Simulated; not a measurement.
# Au(100) / 3 layers LiF / Au(100) under bias, part 2 of 2

Aim: the current through Au(100) / 3 layers LiF / Au(100) against voltage, with the density solved under bias.

unnamed code; plane-wave DFT, PBE+D3(BJ), PAW files; relaxation of a short slab with its lowest layers held; PAW set soft_1 (the session's first sound run).

So far. Step 2 (Relaxation of a short slab): The largest force component on a free atom ends at 0.021 eV/Å, under the tolerance of 0.03, after 3 steps.

## Step 3: The bias sweep

Bulk layers are now laid under and over the relaxed middle, so that the leads repeat exactly. The density is solved on a 7×7 mesh with one point along the slab's normal, since vacuum closes the cell; the transmission takes a finer 18×18 mesh, because tunnelling weighs small parts of the zone. The current is taken at 300 K, and the energy step of 0.036 eV resolves that Fermi function; the density is filled with the wider smearing of 0.1 eV, which the coarser mesh needs. The outer part of each lead acts as a reservoir.

This step: plane-wave DFT, PBE, PAW files; density and current solved under bias between two reservoirs (Landauer), middle relaxed in a short slab, bulk layers laid on; PAW set soft_1.

System of this step: Au(100) / 3 layers LiF / Au(100). The cell holds 31 atoms: 25 Au, 3 F and 3 Li. Its edges and angles: a = 2.884 Å, b = 2.884 Å, c = 70.610 Å, α = 90.0°, β = 90.0°, γ = 90.0°. It derives from LiF and Au. Regions: left lead, 13 atoms (13 Au); barrier, 6 atoms (3 F and 3 Li); right lead, 12 atoms (12 Au). Vacuum lies along c.

input.yaml

```yaml
crystal:
  lattice:
    - [2.8837582304, 0.0, 0.0]
    - [0.0, 2.8837582304, 0.0]
    - [0.0, 0.0, 70.6104319266]
  atoms:
    - { symbol: Au, position: [0.0, 0.0, 0.0991354933] }
    - { symbol: Au, position: [0.5, 0.5, 0.1280140165] }
    - { symbol: Au, position: [0.0, 0.0, 0.1568925398] }
    - { symbol: Au, position: [0.5, 0.5, 0.185771063] }
    - { symbol: Au, position: [0.0, 0.0, 0.2146495863] }
    - { symbol: Au, position: [0.5, 0.5, 0.2435281095] }
    - { symbol: Au, position: [0.0, 0.0, 0.2724066328] }
    - { symbol: Au, position: [0.5, 0.5, 0.301285156] }
    - { symbol: Au, position: [0.0, 0.0, 0.3301636793] }
    - { symbol: Au, position: [0.5, 0.5, 0.3590422025] }
    - { symbol: Au, position: [0.0, 0.0, 0.3879207258] }
    - { symbol: Au, position: [0.5, 0.5, 0.4173654928] }
    - { symbol: Au, position: [0.0, 0.0, 0.4465906993] }
    - { symbol: F, position: [0.0, 0.0, 0.4866380018] }
    - { symbol: Li, position: [0.5, 0.5, 0.4867483905] }
    - { symbol: F, position: [0.5, 0.5, 0.514827496] }
    - { symbol: Li, position: [0.0, 0.0, 0.5148240494] }
    - { symbol: F, position: [0.0, 0.0, 0.5430078192] }
    - { symbol: Li, position: [0.5, 0.5, 0.5429061754] }
    - { symbol: Au, position: [0.0, 0.0, 0.5828825799] }
    - { symbol: Au, position: [0.5, 0.5, 0.6120792742] }
    - { symbol: Au, position: [0.0, 0.0, 0.6409577975] }
    - { symbol: Au, position: [0.5, 0.5, 0.6698363207] }
    - { symbol: Au, position: [0.0, 0.0, 0.698714844] }
    - { symbol: Au, position: [0.5, 0.5, 0.7275933672] }
    - { symbol: Au, position: [0.0, 0.0, 0.7564718905] }
    - { symbol: Au, position: [0.5, 0.5, 0.7853504137] }
    - { symbol: Au, position: [0.0, 0.0, 0.814228937] }
    - { symbol: Au, position: [0.5, 0.5, 0.8431074602] }
    - { symbol: Au, position: [0.0, 0.0, 0.8719859835] }
    - { symbol: Au, position: [0.5, 0.5, 0.9008645067] }
kpoints:
  mp_grid: { grid: [7, 7, 1] }
hamiltonian:
  xc: pbe
  pseudopotentials: { kind: paw, paw: { folder: soft_1 } }
scf:
  occupations: { method: fermi_dirac, width: 0.1 }
  max_iter: 80
output:
  current_voltage:
    leads: [[4, 6], [25, 27]]
    bias: [0.25, 0.5, 1.0]
    kmesh: [18, 18]
    de: 0.036
    electrode_ends: [12, 19]
  write_potential: true
  write_density: true
  volumetric_format: npy
  elf: true
```

On the command line:

```console
$ dft run input.yaml --threads 4 --pin off --max-ram 15360MiB --backend cpu --events-out ev --progress --plain --runs-dir out
```

Numbers of over 12 decimals in the logs are rounded to 6 here.

Output:

```text
[...]
Crystal: 31 atoms, lattice volume = 587.201 Å³
Basis set: ecut = 420 eV, 11431 PW (Γ)
Bands: 303, of which v1, the nominal top of the filled ones, is band 253 counted from 1 (252 counted from 0)
Symmetry: 8 space group operations
[...]
k-points: 10 of 49
[...]
SCF iter   1: F=—  HF=-331837.038865 eV  |F-HF|=—  |Δ(HF+E_count)|=         —  Δρ=7.01e-2  dr2=1.13e2  ethr=3.10e-3  ⟨swp⟩=6.0  Hψ=11056  notcnv=0  defer=92
[...]
SCF iter  11: F=-331826.581094 eV  HF=-331826.581094 eV  |F-HF|=2.18e-8  |Δ(HF+E_count)|=   1.05e-7  Δρ=2.07e-6  dr2=4.37e-8  ethr=1.98e-11  ⟨swp⟩=14.4  Hψ=17310  notcnv=0
SCF 1 converged in 11 iterations: F = -331826.581094 eV  dr2 = 4.37e-8
[...]
bias +0 V, iteration  1: dr2 1.28e-1 eV, mean Fermi level 14.2924 eV
bias +0 V, iteration  2: dr2 7.89e-3 eV, mean Fermi level 14.2890 eV
bias +0 V, iteration  3: dr2 5.38e-4 eV, mean Fermi level 14.2910 eV
bias +0 V, iteration  4: dr2 6.80e-5 eV, mean Fermi level 14.2917 eV
bias +0 V, iteration  5: dr2 9.09e-6 eV, mean Fermi level 14.2917 eV
bias +0 V, iteration  6: dr2 3.55e-7 eV, mean Fermi level 14.2918 eV
bias +0 V, iteration  7: dr2 4.95e-8 eV, mean Fermi level 14.2918 eV
bias +0.25 V, iteration  1: dr2 1.35e1 eV, mean Fermi level 14.2958 eV
bias +0.25 V, iteration  2: dr2 3.10e0 eV, mean Fermi level 14.2904 eV
bias +0.25 V, iteration  3: dr2 7.63e-3 eV, mean Fermi level 14.2885 eV
bias +0.25 V, iteration  4: dr2 3.23e-4 eV, mean Fermi level 14.2883 eV
bias +0.25 V, iteration  5: dr2 1.29e-5 eV, mean Fermi level 14.2882 eV
bias +0.25 V, iteration  6: dr2 1.42e-6 eV, mean Fermi level 14.2883 eV
bias +0.25 V, iteration  7: dr2 2.16e-7 eV, mean Fermi level 14.2883 eV
bias +0.25 V, iteration  8: dr2 1.81e-8 eV, mean Fermi level 14.2883 eV
bias +0.5 V, iteration  1: dr2 1.21e-5 eV, mean Fermi level 14.2854 eV
bias +0.5 V, iteration  2: dr2 3.50e-6 eV, mean Fermi level 14.2848 eV
bias +0.5 V, iteration  3: dr2 2.44e-6 eV, mean Fermi level 14.2848 eV
bias +0.5 V, iteration  4: dr2 1.11e-6 eV, mean Fermi level 14.2848 eV
bias +0.5 V, iteration  5: dr2 1.17e-7 eV, mean Fermi level 14.2848 eV
bias +0.5 V, iteration  6: dr2 1.81e-8 eV, mean Fermi level 14.2848 eV
bias +1 V, iteration  1: dr2 3.02e-5 eV, mean Fermi level 14.2791 eV
bias +1 V, iteration  2: dr2 1.68e-5 eV, mean Fermi level 14.2779 eV
bias +1 V, iteration  3: dr2 1.61e-5 eV, mean Fermi level 14.2778 eV
bias +1 V, iteration  4: dr2 1.30e-5 eV, mean Fermi level 14.2778 eV
bias +1 V, iteration  5: dr2 2.82e-6 eV, mean Fermi level 14.2778 eV
bias +1 V, iteration  6: dr2 8.24e-7 eV, mean Fermi level 14.2778 eV
bias +1 V, iteration  7: dr2 2.83e-7 eV, mean Fermi level 14.2778 eV
bias +1 V, iteration  8: dr2 3.38e-9 eV, mean Fermi level 14.2778 eV
transmission: 239 of 2365 steps passed
transmission: 473 of 2365 steps passed
[...]
transmission: 2585 of 2585 steps passed
[...]
SCF converged after 11 iterations
Free energy (F): -331826.581094 eV
[...]
Internal energy: -331826.379006 eV  (E = F + TS)
E sigma→0 (E₀):  -331826.480050 eV
Entropy (-TS):   -0.202089 eV (-6.519 meV/atom)
Fermi energy:    14.275730 eV
[...]
--- Band table (eV; the first three rows and the last of 10) ---
  k-point 0: bands = [... 249 lower, 12.5323, 12.5375, 12.5681, 12.5681, 12.5863, 12.5863, 12.6493, 12.6493, ... 46 higher]
  k-point 1: bands = [... 249 lower, 12.4766, 12.4861, 12.5854, 12.5927, 12.6008, 12.6248, 12.6301, 12.8350, ... 46 higher]
  k-point 2: bands = [... 249 lower, 12.4805, 12.4842, 12.5216, 12.5268, 12.8532, 13.2191, 13.7482, 14.1101, ... 46 higher]
  k-point 9: bands = [... 249 lower, 16.4118, 16.7256, 16.9023, 16.9483, 16.9778, 17.2800, 17.5044, 17.5855, ... 46 higher]
--- Current–voltage curve ---
  leads      : [4, 6] from 7.00 to 27.39 and [25, 27] from 43.22 to 63.61 Å, reservoirs outside 19.98 and 50.63
  electrodes : end at 31.53 and 41.16 Å
  density    : 337 bands, filled at a thermal energy of 1.000e-1 eV; current at 300 K
  bias (V)   current (A)   every other point   every other energy   edges, levels   drop (V)   electrons moved   misfit (meV)   iterations
        +0      0.0000e0            0.0000e0             0.0000e0        0.0000e0     +0.000            0.00e0           89.8   7
     +0.25     1.2820e-9           1.2373e-9            1.2820e-9      7.2326e-14     +0.248           1.65e-3           89.1   8
      +0.5     2.5682e-9           2.4838e-9            2.5682e-9      1.2362e-11     +0.497           3.31e-3           88.3   6
        +1     5.3779e-9           5.3371e-9            5.3751e-9      5.6917e-14     +0.994           6.66e-3           86.9   8
  At 0 V the conductance is 5.1589e-9 S, 6.2035e10 S/m².
```

It took 13 min on 4 threads of Arm Neoverse V2, shared host; peak memory 4.9 GiB.

Reading the cycles: dr2 is the Hartree energy of the density residual (eV), the measure of convergence; HF is the Harris–Foulkes estimate of the energy, which meets the free energy F at convergence.

This run has no spin polarisation although its electron count is odd.

Numbers from this step:

```
free energy                               : -331826.5811 eV
energy at zero smearing                   : -331826.4800 eV
Fermi energy                              : 14.28 eV
conductance at 0 V                        : 6.20e10 S/m²
conductance at 0 V per cell               : 6.66e-5 G₀
current at 0.25 V                         : 1.28e-9 A
voltage drop at 0.25 V                    : 0.2485 V
current at 0.5 V                          : 2.57e-9 A
voltage drop at 0.5 V                     : 0.4969 V
current at 1 V                            : 5.38e-9 A
voltage drop at 1 V                       : 0.9940 V
cell area                                 : 8.316 Å²
I/V at the lowest positive bias, per cell : 6.62e-5 G₀
```

Cell area 8.316 Å². Table of current through one cell, I by bias:

```tsv
bias (V)	current through one cell, I (nA)
0.000	0
0.250	1.28
0.500	2.57
1.000	5.38
```

Curves for up to five of the biases; the window between the two Fermi levels is ±V/2. Transmission per spin, zone mean against energy, zero at the mean Fermi level; read off at these points:

```tsv
energy (eV)	0 V	0.25 V	0.5 V	1 V
-0.792	-	-	-	1.0e-4
-0.684	-	-	-	9.5e-5
-0.576	-	-	-	8.6e-5
-0.468	-	-	8.1e-5	8.6e-5
-0.324	-	7.4e-5	7.5e-5	8.0e-5
-0.216	7.1e-5	7.1e-5	6.9e-5	7.3e-5
-0.108	6.9e-5	6.8e-5	6.5e-5	6.9e-5
0.000	6.7e-5	6.6e-5	6.6e-5	6.6e-5
0.108	6.4e-5	6.4e-5	6.4e-5	6.4e-5
0.216	6.3e-5	6.4e-5	6.3e-5	6.2e-5
0.324	-	6.2e-5	6.1e-5	6.1e-5
0.468	-	-	6.0e-5	5.9e-5
0.576	-	-	-	5.8e-5
0.684	-	-	-	5.7e-5
0.792	-	-	-	5.4e-5
```

Open channels of the leads at 0 V, zone mean against energy, zero at the Fermi level:

```tsv
energy (eV)	channels left	channels right
-0.288	0.892	0.880
-0.252	0.892	0.892
-0.216	0.904	0.904
-0.180	0.904	0.904
-0.144	0.917	0.917
-0.108	0.929	0.929
-0.072	0.929	0.929
-0.036	0.929	0.929
0.000	0.941	0.941
0.036	0.966	0.966
0.072	0.966	0.966
0.108	0.966	0.941
0.144	0.966	0.966
0.180	0.978	0.978
0.216	0.991	0.991
0.252	0.978	0.966
0.288	0.966	0.966
```

Hartree potential energy less that at 0 V, planar mean against z:

```tsv
z (Å)	0.25 V (eV)	0.5 V (eV)	1 V (eV)
0	-0.00565	-0.0108	-0.0201
2	0.0400	0.0804	0.162
4	0.0854	0.171	0.343
6	0.120	0.240	0.479
8	0.121	0.241	0.483
10	0.121	0.243	0.485
12	0.122	0.243	0.486
14	0.122	0.243	0.486
16	0.121	0.242	0.485
18	0.121	0.242	0.483
20	0.121	0.242	0.484
22	0.122	0.243	0.486
24	0.122	0.243	0.486
26	0.121	0.243	0.486
28	0.121	0.242	0.485
30	0.120	0.240	0.479
32	0.120	0.240	0.479
34	0.0711	0.142	0.283
36	0.00669	0.0129	0.0246
38	-0.0615	-0.123	-0.248
40	-0.119	-0.237	-0.474
42	-0.126	-0.252	-0.504
44	-0.128	-0.256	-0.512
46	-0.128	-0.257	-0.514
48	-0.128	-0.256	-0.513
50	-0.127	-0.255	-0.510
52	-0.127	-0.253	-0.507
54	-0.127	-0.254	-0.509
56	-0.128	-0.257	-0.514
58	-0.129	-0.259	-0.518
60	-0.128	-0.257	-0.515
62	-0.127	-0.255	-0.511
64	-0.128	-0.256	-0.511
66	-0.109	-0.216	-0.431
68	-0.0650	-0.130	-0.257
70	-0.0196	-0.0387	-0.0756
```

Electrostatic potential energy in the ca plane at fractional y = 0.000, with atoms of Au and F and Li within 0.2 Å of it. With pseudopotentials it is smooth inside the atoms' cores, unlike the true potential.

Ten even steps from '0' (-34 eV) to '9' (18 eV), each cell a mean:
```
02799931279633698312899720004899998300027999
25899986799877899867999852137999999631258999
78999999999999999999999987679999999876789999
99999999999999999999999999999999999999999999
89999999999999999999999998889999999988899999
47999998999988999989999974358999999753479999
03799953489755799535999830015899998510048999
01699820179622587101799720003899998300027999
```
Columns run along c (16.0 Å, from fractional 0.45 to 0.68 of the cell; values clipped at the 3rd and 97th percentile), rows up along a (2.9 Å). Atoms in or near the plane, at fractional coordinates: F at (0.49, 0.00), Li at (0.51, 0.00), F at (0.54, 0.00), Au at (0.58, 0.00), Au at (0.64, 0.00).

Valence density in the ca plane at fractional y = 0.000, with atoms of Au and F and Li within 0.2 Å of it. It is the smooth field of the valence electrons, not physical close to the nuclei.

Ten even steps from '0' (0 e/Å³) to '9' (14 e/Å³), each cell a mean:
```
00000377300000002585100004620003200145200003
00000133100000000232000000100000000001000001
00000000000000000000000000000000000000000000
00000000000000000000000000000000000000000000
00000000000000000000000000000000000000000000
00000011000000000111000000000000000000000000
00000255200000001454100002310001000023100002
00000499410000002796200015830015300168300014
```
Columns run along c (16.0 Å, from fractional 0.35 to 0.58 of the cell), rows up along a (2.9 Å). Atoms in or near the plane, at fractional coordinates: Au at (0.39, 0.00), Au at (0.45, 0.00), F at (0.49, 0.00), Li at (0.51, 0.00), F at (0.54, 0.00).

ELF in the ca plane at fractional y = 0.000, with atoms of Au and F and Li within 0.2 Å of it. It is the smooth field of the valence electrons, not physical close to the nuclei.

Ten even steps from '0' (0.15 × 1e-1) to '9' (9.54 × 1e-1), each cell a mean:
```
11123566532111134675420277786128603777851145
11112455421111123454320157874000002678730134
11112233221111112333210024431000000244310123
22111222211111111222210000000000000000000112
11112222221111112222210012210000000012100122
11112344321111123344320146762000001467620123
11123455432111124565420278885114303788850135
11123577542101135686530377587149804865861145
```
Columns run along c (16.0 Å, from fractional 0.35 to 0.58 of the cell), rows up along a (2.9 Å). Atoms in or near the plane, at fractional coordinates: Au at (0.39, 0.00), Au at (0.45, 0.00), F at (0.49, 0.00), Li at (0.51, 0.00), F at (0.54, 0.00).

The biased cycles converged, and the potential of a lead differs from one period to the next by at most 90 meV, more than the few hundredths of an eV wanted.

By hand: at 1 V the transmission averages 6.9e-5 per spin between −V/2 and V/2, so I ≈ G0 T V = 7.748×10⁻⁵ S × 6.9e-5 × 1 V = 5.4e-9 A, against 5.4e-9 A from the program's sum.

## Step 4: Slope of the curve

This step: plane-wave DFT, PBE, PAW files; density and current solved under bias between two reservoirs (Landauer), differences of the sweep; PAW set soft_1.

The dI/dV by differences by bias:

```tsv
bias (V)	dI/dV by differences (G0 a cell)
0.125	6.6e-5
0.375	6.6e-5
0.750	7.3e-5
```

## Step 5: Summary of results

```yaml
conductance_at_0_v: 6.2e10 S/m²
current_density_at_0p25_v: 1.54e10 A/m²
current_density_at_0p5_v: 3.09e10 A/m²
current_density_at_1_v: 6.47e10 A/m²
voltage_drop_at_1_v: 0.994 V
```

The junction passes 6.5e10 A/m² at 1 V and has a conductance of 6.2e10 S/m² at 0 V. With 6.7e-5 G0 per surface cell the junction is in the tunnelling regime. 99.4 % of the bias falls between the cuts in the two leads at 1 V, the rest at the reservoirs. I/V changes by a factor of 1.0 from 0.25 to 1 V: the curve is close to ohmic. The leads' potential fails to repeat by up to 90 meV, more than the few hundredths of an eV wanted. On every other k-point the current differs by up to 3.5 % (at 0.25 V), a sign, though no proof, that the mesh serves. A semilocal functional makes the barrier's gap too small, which is expected to leave the current too high. Spin-orbit coupling is left out, which matters for Au. The LiF is strained by 1.3 % in plane.

[Logs are printed without paths, hosts, clocks, repeated set-up lines and the standing remarks that a program may print on its own settings, such as how far it seeks lower states.]

[Hosts, paths, dates, database ids (printed as entryN), source tags and the programs' standing remarks are cut or masked in the printed files.]
